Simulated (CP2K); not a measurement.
# NEXAFS of 2-methylpyridine from linear-response TDDFT

Where do the core excitations of 2-methylpyridine lie (C K edge), and which settings decide that?

Main program and level: CP2K 2026.2; linear-response TDDFT with core-valence separation, all-electron GAPW.

**1. Starting point**

Bond lengths: C1–C2 1.499 Å, C2–C3 1.392 Å, C3–C4 1.392 Å, C4–C5 1.389 Å, C5–C6 1.384 Å, C2–N7 1.354 Å, C6–N7 1.351 Å, C1–H8 1.094 Å, C1–H9 1.094 Å, C1–H10 1.095 Å, C3–H11 1.085 Å, C4–H12 1.086 Å, C5–H13 1.084 Å, C6–H14 1.086 Å. Angles: C1–C2–C3 120.1°, C1–C2–N7 117.3°, C3–C2–N7 122.6°, C2–C1–H8 110.2°, C2–C1–H9 110.2°, C2–C1–H10 110.9°, H8–C1–H9 109.2°, H8–C1–H10 108.1°, H9–C1–H10 108.1°, C2–C3–C4 118.8°, C2–C3–H11 120.8°, C4–C3–H11 120.4°, C3–C4–C5 119.3°, C3–C4–H12 120.3°.

**2. Relaxing the start structure**

The start structure is a rough guess, built from the bonding pattern.

Input file run.inp:

```
&GLOBAL
  PROJECT mol
  RUN_TYPE GEO_OPT
  PRINT_LEVEL LOW
  PREFERRED_DIAG_LIBRARY SCALAPACK
&END GLOBAL
&MOTION
  &GEO_OPT
    OPTIMIZER BFGS
    MAX_ITER 60
    MAX_FORCE 6.0E-4
    MAX_DR 6.0E-3
    RMS_DR 3.0E-3
  &END GEO_OPT
&END MOTION
&FORCE_EVAL
  &DFT
    BASIS_SET_FILE_NAME BASIS_MOLOPT_UZH
    POTENTIAL_FILE_NAME POTENTIAL_UZH
    CHARGE 0
    &MGRID
      CUTOFF 320
      REL_CUTOFF 40
    &END MGRID
    &SCF
      EPS_SCF 1.0E-6
      MAX_SCF 60
    &END SCF
    &XC
      &XC_FUNCTIONAL PBE
      &END XC_FUNCTIONAL
    &END XC
  &END DFT
  &SUBSYS
    &CELL
      ABC 13 13 13
      PERIODIC XYZ
    &END CELL
    &TOPOLOGY
      &CENTER_COORDINATES
      &END CENTER_COORDINATES
    &END TOPOLOGY
    &COORD
      C     2.203000   -0.256700    0.146500
      C     0.709700   -0.173000    0.045200
      C     0.078800    1.068100    0.028700
      C    -1.309300    1.114400   -0.066100
      C    -2.026200   -0.073200   -0.141500
      C    -1.320500   -1.263800   -0.118700
      N     0.025500   -1.339400   -0.027400
      H     2.668600    0.249400   -0.704900
      H     2.545800    0.210700    1.074800
      H     2.536000   -1.299600    0.146800
      H     0.655500    1.985200    0.088500
      H    -1.826000    2.069600   -0.081000
      H    -3.107500   -0.072100   -0.216100
      H    -1.833400   -2.219500   -0.174900
    &END COORD
    &KIND C
      BASIS_SET TZV2P-MOLOPT-PBE-GTH-q4
      POTENTIAL GTH-PBE-q4
    &END KIND
    &KIND N
      BASIS_SET TZV2P-MOLOPT-PBE-GTH-q5
      POTENTIAL GTH-PBE-q5
    &END KIND
    &KIND H
      BASIS_SET TZV2P-MOLOPT-PBE-GTH-q1
      POTENTIAL GTH-PBE-q1
    &END KIND
  &END SUBSYS
&END FORCE_EVAL
```

Launch:

```bash
$ OMP_NUM_THREADS=2 cp2k.psmp -i run.inp -o run.out
```

Numbers of over 12 decimals in the logs are rounded to 6 here.

The program printed:

```text
 [... set-up and first SCF ...]
    18 DIIS/Diag.  0.35E-06    1.5     0.00000053       -48.2281563418 -9.24E-13
  *** SCF run converged in    18 steps ***
  Electronic density on regular grids:        -36.0000000001       -0.0000000001
  Core density on regular grids:               35.9999999973       -0.0000000027
  Total charge density on r-space grids:       -0.0000000028
  Total charge density g-space grids:          -0.0000000028
  Overlap energy of the core charge distribution:               3.46179e-06
[...]
Total charge density on r-space grids:       -0.0000000024
  Total charge density g-space grids:          -0.0000000024
  Overlap energy of the core charge distribution:               3.02242e-06
  Self energy of the core charge distribution:               -114.681934
  Core Hamiltonian energy:                                     35.745825
  Hartree energy:                                              46.158190
  Exchange-correlation energy:                                -15.451070
  Total energy:                                               -48.228985
 ENERGY| Total FORCE_EVAL ( QS ) energy [hartree]            -48.228985
```

The job ended after 4.5 min (2 threads of Arm Neoverse V1, shared host; peak memory 1.2 GiB; 7.7 min of CPU time).

The optimisation converged. Bond lengths (Å): C1–C2 1.507, C2–C3 1.406, C2–N7 1.349, C3–C4 1.392, C4–C5 1.397, C5–C6 1.395, C6–N7 1.346, C–H 1.089 to 1.100.

**3. C K edge, PBEh(45%), aug-cc-pVDZ**

One atom of each bonding pattern is excited: C1 (bonded to C and 3 H), C2 (bonded to 2 C and N), C3 (bonded to 2 C and H), C4 (bonded to 2 C and H), C5 (bonded to 2 C and H) and C6 (bonded to C, N and H).

Input file run.inp:

```
&GLOBAL
  PROJECT mol
  RUN_TYPE ENERGY
  PRINT_LEVEL LOW
  PREFERRED_DIAG_LIBRARY SCALAPACK
&END GLOBAL
&FORCE_EVAL
  &DFT
    BASIS_SET_FILE_NAME EMSL_BASIS_SETS
    POTENTIAL_FILE_NAME POTENTIAL
    AUTO_BASIS RI_XAS MEDIUM
    CHARGE 0
    &MGRID
      CUTOFF 300
      REL_CUTOFF 50
      NGRIDS 5
    &END MGRID
    &QS
      METHOD GAPW
    &END QS
    &POISSON
      PERIODIC NONE
      PSOLVER WAVELET
    &END POISSON
    &SCF
      SCF_GUESS ATOMIC
      EPS_SCF 1.0E-07
      MAX_SCF 60
    &END SCF
    &XC
      &XC_FUNCTIONAL
        &HYB_GGA_XC_PBEH
          _BETA 0.45
        &END HYB_GGA_XC_PBEH
      &END XC_FUNCTIONAL
      &HF
        FRACTION 0.45
        &MEMORY
          MAX_MEMORY 6000
        &END MEMORY
      &END HF
    &END XC
    &XAS_TDP
      &DONOR_STATES
        DEFINE_EXCITED BY_INDEX
        ATOM_LIST 1 2 3 4 5 6
        STATE_TYPES 1s 1s 1s 1s 1s 1s
        N_SEARCH 7
        LOCALIZE
      &END DONOR_STATES
      TAMM_DANCOFF T
      N_EXCITED 30
      GRID C 150 200
      &KERNEL
        RI_REGION 3
        &XC_FUNCTIONAL
          &HYB_GGA_XC_PBEH
            _BETA 0.45
          &END HYB_GGA_XC_PBEH
        &END XC_FUNCTIONAL
        &EXACT_EXCHANGE
          FRACTION 0.45
        &END EXACT_EXCHANGE
      &END KERNEL
    &END XAS_TDP
    &LOCALIZE
    &END LOCALIZE
  &END DFT
  &SUBSYS
    &CELL
      ABC 14 14 14
      PERIODIC NONE
    &END CELL
    &TOPOLOGY
      &CENTER_COORDINATES
      &END CENTER_COORDINATES
    &END TOPOLOGY
    &COORD
      C     2.213053   -0.254719    0.156264
      C     0.712514   -0.167159    0.053177
      C     0.059954    1.077575    0.016700
      C    -1.327773    1.120560   -0.087318
      C    -2.034533   -0.083004   -0.149375
      C    -1.306834   -1.272505   -0.103319
      N     0.034542   -1.332008   -0.006217
      H     2.697779    0.258012   -0.687485
      H     2.577058    0.222479    1.077784
      H     2.523183   -1.304974    0.155994
      H     0.642279    1.997940    0.070202
      H    -1.850630    2.076837   -0.118793
      H    -3.120585   -0.102335   -0.231348
      H    -1.820007   -2.236700   -0.146267
    &END COORD
    &KIND C
      BASIS_SET aug-cc-pVDZ
      POTENTIAL ALL
    &END KIND
    &KIND N
      BASIS_SET aug-cc-pVDZ
      POTENTIAL ALL
    &END KIND
    &KIND H
      BASIS_SET aug-cc-pVDZ
      POTENTIAL ALL
    &END KIND
  &END SUBSYS
&END FORCE_EVAL
```

The program printed:

```text
[banner, memory and clock lines left out]
 [... set-up lines ...]
 [... banner ...]
 TOTAL NUMBERS AND MAXIMUM NUMBERS
  Total number of            - Atomic kinds:                                   3
                             - Atoms:                                         14
                             - Shell sets:                                    91
                             - Shells:                                        98
                             - Primitive Cartesian functions:                168
                             - Cartesian basis functions:                    238
                             - Spherical basis functions:                    224
  Maximum angular momentum of the orbital basis functions:                     2
 SCF PARAMETERS         Density guess:                                    ATOMIC
                        max_scf:                                              60
                        max_scf_history:                                       0
                        max_diis:                                              4
                        eps_scf:                                        1.00E-07
                        eps_scf_history:                                0.00E+00
                        eps_diis:                                       1.00E-01
                        eps_eigval:                                     1.00E-05
                        level_shift [a.u.]:                             0.000000
                        Mixing method:                           DIRECT_P_MIXING
                        No outer SCF
 Extrapolation method: initial_guess
 Number of electrons:                                                         50
 Number of occupied orbitals:                                                 25
 Number of molecular orbitals:                                                25
 Number of orbital functions:                                                224
 Number of independent orbital functions:                                    224
 SCF WAVEFUNCTION OPTIMIZATION
  Step     Update method      Time    Convergence         Total energy    Change
     1 P_Mix/Diag. 0.40E+00   27.4     2.30206034      -289.4864044612 -2.89E+02
     2 P_Mix/Diag. 0.40E+00    5.6     1.34182828      -288.3505700358  1.14E+00
     3 P_Mix/Diag. 0.40E+00    5.2     0.80177095      -287.8367000507  5.14E-01
     4 P_Mix/Diag. 0.40E+00    5.0     0.48129653      -287.5927043697  2.44E-01
     5 P_Mix/Diag. 0.40E+00    5.0     0.28632758      -287.4702264150  1.22E-01
     6 P_Mix/Diag. 0.40E+00    5.0     0.16873021      -287.4056051460  6.46E-02
     7 P_Mix/Diag. 0.40E+00    5.1     0.09840012      -287.3701262921  3.55E-02
     8 DIIS/Diag.  0.18E-02    5.1     0.07072268      -287.3500681239  2.01E-02
     9 DIIS/Diag.  0.17E-03    5.1     0.00021602      -287.3218396727  2.82E-02
    10 DIIS/Diag.  0.87E-04    5.0     0.00049322      -287.3218397542 -8.15E-08
    11 DIIS/Diag.  0.75E-04    5.1     0.00019853      -287.3218397713 -1.71E-08
    12 DIIS/Diag.  0.71E-05    5.0     0.00003157      -287.3218397794 -8.07E-09
    13 DIIS/Diag.  0.59E-05    5.1     0.00000425      -287.3218397795 -1.31E-10
    14 DIIS/Diag.  0.32E-05    5.0     0.00000179      -287.3218397795 -2.58E-11
    15 DIIS/Diag.  0.14E-05    4.9     0.00000156      -287.3218397795 -7.45E-12
    16 DIIS/Diag.  0.17E-06    5.0     0.00000044      -287.3218397795 -2.27E-12
    17 DIIS/Diag.  0.10E-06    5.0     0.00000012      -287.3218397795  0.00E+00
    18 DIIS/Diag.  0.41E-07    5.0     0.00000003      -287.3218397795  5.68E-14
  *** SCF run converged in    18 steps ***
  Electronic density on regular grids:        -36.9295623828       13.0704376172
  Core density on regular grids:               50.0000000000       -0.0000000000
  Hard and soft densities (Lebedev):         -285.1740874399     -272.1036494049
  Total Rho_soft + Rho1_hard - Rho1_soft      -50.0000004179
  Total charge density (r-space):              -0.0000004179
  Total Rho_soft + Rho0_soft (g-space):        -0.0000004918
  Overlap energy of the core charge distribution:               1.10234e-05
  Self energy of the core charge distribution:               -232.349374
  Core Hamiltonian energy:                                    -48.113493
  Hartree energy:                                              91.916482
  Exchange-correlation energy:                                 -9.478771
  Hartree-Fock Exchange energy:                               -18.071397
  GAPW| Exc from hard and soft atomic rho1:                   -14.179030
  GAPW| local Eh = 1 center integrals:                        -57.046268
  Total energy:                                              -287.321840
  !===========================================================================!
  !                              XAS TDP                                      !
  !    Starting TDDFPT driven X-rays absorption spectroscopy calculations     !
  !===========================================================================!
  # Create and initialize the XAS_TDP environment
 LOCALIZE| The spread relative to a set of orbitals is computed
 LOCALIZE| Orbitals to be localized: Those with index between          1 and        7
 LOCALIZE| Spread defined by the Berry phase operator
[...]
# Diagonalize localized MOs wrt the KS matrix in the subspace of each excited
    atom for better donor state identification.
  # Assign the relevant subset of the    7  lowest energy MOs to excited atoms
                    Associated    Associated        Distance to   MO spread (Ang^2)
  Spin  MO index    atom index     atom kind    MO center (Ang)   -w_i ln(|z_ij|^2)
     1         2             2             C          5.413E-05           2.756E-02
     1         3             6             C          6.085E-05           2.757E-02
     1         4             4             C          9.669E-07           2.757E-02
     1         5             5             C          8.373E-06           2.757E-02
     1         6             3             C          4.689E-06           2.757E-02
     1         7             1             C          1.274E-05           2.757E-02
  # Integrating the xc kernel on the atomic grids ...
      Excited atom, natoms in RI_REGION:
                 1                    8
                 2                   11
                 3                   11
                 4                    9
                 5                    9
                 6                    8
  # Computing the RI 3-center Coulomb integrals ...
  # Computing the RI 3-center Exchange integrals for batch    1(/   3) of 2 atoms of kind: C
  # Start of calculations for donor state of type 1s for atom   4 of kind C
    The following localized MO(s) have been associated with the donor state(s)
    based on the overlap with the components of a minimal STO basis:
                                             Spin   MO index     overlap(sum)
                                                1          4          0.97796
    The next best overlap for spin 1 is 0.00000 for MO with index    1
    Mulliken population analysis retricted to the associated MO(s) yields:
                                                  Spin  MO index     charge
                                                     1         4      0.976
    Calculations done:
    First singlet XAS excitation energy (eV):                281.205122
  # Start of calculations for donor state of type 1s for atom   6 of kind C
    The following localized MO(s) have been associated with the donor state(s)
    based on the overlap with the components of a minimal STO basis:
                                             Spin   MO index     overlap(sum)
                                                1          3          0.98456
    The next best overlap for spin 1 is 0.00000 for MO with index    1
    Mulliken population analysis retricted to the associated MO(s) yields:
                                                  Spin  MO index     charge
                                                     1         3      0.984
    Calculations done:
    First singlet XAS excitation energy (eV):                281.673239
  # Computing the RI 3-center Exchange integrals for batch    2(/   3) of 2 atoms of kind: C
  # Start of calculations for donor state of type 1s for atom   3 of kind C
    The following localized MO(s) have been associated with the donor state(s)
    based on the overlap with the components of a minimal STO basis:
                                             Spin   MO index     overlap(sum)
                                                1          6          0.97759
    The next best overlap for spin 1 is 0.00000 for MO with index    1
    Mulliken population analysis retricted to the associated MO(s) yields:
                                                  Spin  MO index     charge
                                                     1         6      0.976
    Calculations done:
    First singlet XAS excitation energy (eV):                281.364729
  # Start of calculations for donor state of type 1s for atom   5 of kind C
    The following localized MO(s) have been associated with the donor state(s)
    based on the overlap with the components of a minimal STO basis:
                                             Spin   MO index     overlap(sum)
                                                1          5          0.97979
    The next best overlap for spin 1 is 0.00000 for MO with index    1
    Mulliken population analysis retricted to the associated MO(s) yields:
                                                  Spin  MO index     charge
                                                     1         5      0.978
    Calculations done:
    First singlet XAS excitation energy (eV):                281.500084
  # Computing the RI 3-center Exchange integrals for batch    3(/   3) of 2 atoms of kind: C
  # Start of calculations for donor state of type 1s for atom   1 of kind C
    The following localized MO(s) have been associated with the donor state(s)
    based on the overlap with the components of a minimal STO basis:
                                             Spin   MO index     overlap(sum)
                                                1          7          0.98828
    The next best overlap for spin 1 is 0.00000 for MO with index    1
    Mulliken population analysis retricted to the associated MO(s) yields:
                                                  Spin  MO index     charge
                                                     1         7      0.988
    Calculations done:
    First singlet XAS excitation energy (eV):                283.125264
  # Start of calculations for donor state of type 1s for atom   2 of kind C
    The following localized MO(s) have been associated with the donor state(s)
    based on the overlap with the components of a minimal STO basis:
                                             Spin   MO index     overlap(sum)
                                                1          2          0.98337
    The next best overlap for spin 1 is 0.00000 for MO with index    1
    Mulliken population analysis retricted to the associated MO(s) yields:
                                                  Spin  MO index     charge
                                                     1         2      0.982
    Calculations done:
    First singlet XAS excitation energy (eV):                281.935806
  !===========================================================================!
  !     End of TDDFPT driven X-rays absorption spectroscopy calculations      !
  !===========================================================================!
 ENERGY| Total FORCE_EVAL ( QS ) energy [hartree]           -287.321840
```

The job ended after 2.4 min (2 threads; peak memory 2.8 GiB).

[end of part 1 of 3]

[Banner, clock and machine lines of the logs are left out without a mark of their own.]

[Logs are printed without paths, hosts, clocks, repeated set-up lines and the standing remarks that a program may print on its own settings, such as how far it seeks lower states.]

[Hosts, paths, dates, database ids (printed as entryN), source tags and the programs' standing remarks are cut or masked in the printed files.]
